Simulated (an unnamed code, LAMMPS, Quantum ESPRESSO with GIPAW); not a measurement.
# From local structure to NMR parameters in Hf11O22

The model is an amorphous hafnia of 33 atoms, Hf11O22, relaxed by DFT.

```
atom      surroundings  mean bond (Å)  bridge angle (°)
 O12   O on 3 (HfHfHf)          2.101                 -
 O13   O on 3 (HfHfHf)          2.084                 -
 O14   O on 3 (HfHfHf)          2.114                 -
 O15   O on 3 (HfHfHf)          2.104                 -
 O16   O on 3 (HfHfHf)          2.100                 -
 O17   O on 3 (HfHfHf)          2.121                 -
 O18   O on 3 (HfHfHf)          2.072                 -
 O19  bridging Hf-O-Hf          2.000               151
 O20   O on 3 (HfHfHf)          2.111                 -
 O21   O on 3 (HfHfHf)          2.102                 -
 O22   O on 3 (HfHfHf)          2.067                 -
 O23   O on 3 (HfHfHf)          2.144                 -
 O24  bridging Hf-O-Hf          1.964               129
 O25  bridging Hf-O-Hf          2.144               139
 O26   O on 3 (HfHfHf)          2.130                 -
 O27   O on 3 (HfHfHf)          2.120                 -
 O28   O on 3 (HfHfHf)          2.177                 -
 O29   O on 3 (HfHfHf)          2.141                 -
 O30   O on 3 (HfHfHf)          2.097                 -
 O31   O on 3 (HfHfHf)          2.067                 -
 O32   O on 3 (HfHfHf)          2.084                 -
 O33   O on 3 (HfHfHf)          2.132                 -
```

Q: Estimate the NMR parameters of these atoms (PBE; GIPAW shieldings, PAW field gradients).

σ_iso holds no macroscopic shape term. C_Q is for 17O.

```
atom  σ_iso (ppm)  span (ppm)  C_Q (MHz)   η_Q
 O12       -102.4       208.4      -1.01  0.14
 O13       -113.4       191.7      -1.18  0.97
 O14       -128.9       140.0       1.15  0.59
 O15       -130.8       260.5      -1.63  0.57
 O16       -106.6       240.6       2.05  0.66
 O17       -131.7       209.1      -1.58  0.58
 O18       -138.7       163.0       1.38  0.85
 O19       -140.5       554.0      -1.72  0.42
 O20       -114.6       169.0       2.30  0.47
 O21       -132.1       168.7       1.50  0.58
 O22       -126.2       156.6      -1.11  0.83
 O23       -141.5       223.9       2.31  0.61
 O24       -199.1       525.7      -0.75  0.99
 O25        -65.6       302.5      -0.67  1.00
 O26       -155.3       199.2       2.39  0.59
 O27       -115.0       194.1       1.81  0.30
 O28       -124.1       311.9       2.78  0.53
 O29       -102.5        85.7      -1.75  0.26
 O30        -75.6       191.4       1.59  0.43
 O31       -114.2       227.9       1.67  0.18
 O32       -119.4       101.0       1.36  0.39
 O33       -179.0       251.8       2.09  0.75
```

The shares of structural units belong to this one small cell, cooled at 100 K/ps, and are not those of a real glass. The swapped cations sit on sites inherited from the quenched model, so the network has not adjusted to them beyond a local relaxation. In tests on four oxide crystals this set-up gave field gradients 4 to 9 % above those of a second PAW code at oxygen, and 6 % below at Al in corundum. Spin-orbit coupling is missing, which matters for the heavy atoms and their light neighbours. Semilocal functionals place the empty d states of Hf too low, which deshields neighbouring O and F too much. The k mesh (2×2×2, shifted) is coarse and was not converged for this cell. The reference line of 17O has a scatter of 5.0 ppm.

Source: calculation with the unnamed code and Quantum ESPRESSO with GIPAW.

Measured cost of this study's runs, whether or not they are used above (PBE, HfO2, 33 atoms, k-mesh 2×2×2), on shared hosts:

| program | run | cutoff | hardware | wall time |
| --- | --- | --- | --- | --- |
| unnamed code | SCF and fields at the nuclei | 420 eV | 4 threads of Arm Neoverse V1 | 43 s |

Each time is that of one step. Some steps read the files of earlier runs, which need not all be listed here.

[Logs are printed without paths, hosts, clocks, repeated set-up lines and the standing remarks that a program may print on its own settings, such as how far it seeks lower states.]

[Hosts, paths, dates, database ids (printed as entryN), source tags and the programs' standing remarks are cut or masked in the printed files.]

[Where a shifted k mesh is named, it is that of the shielding runs; field gradients and relaxations by the unnamed code can have run on the unshifted mesh.]

[This study's Quantum ESPRESSO runs used a patched development version (8.0dev).]
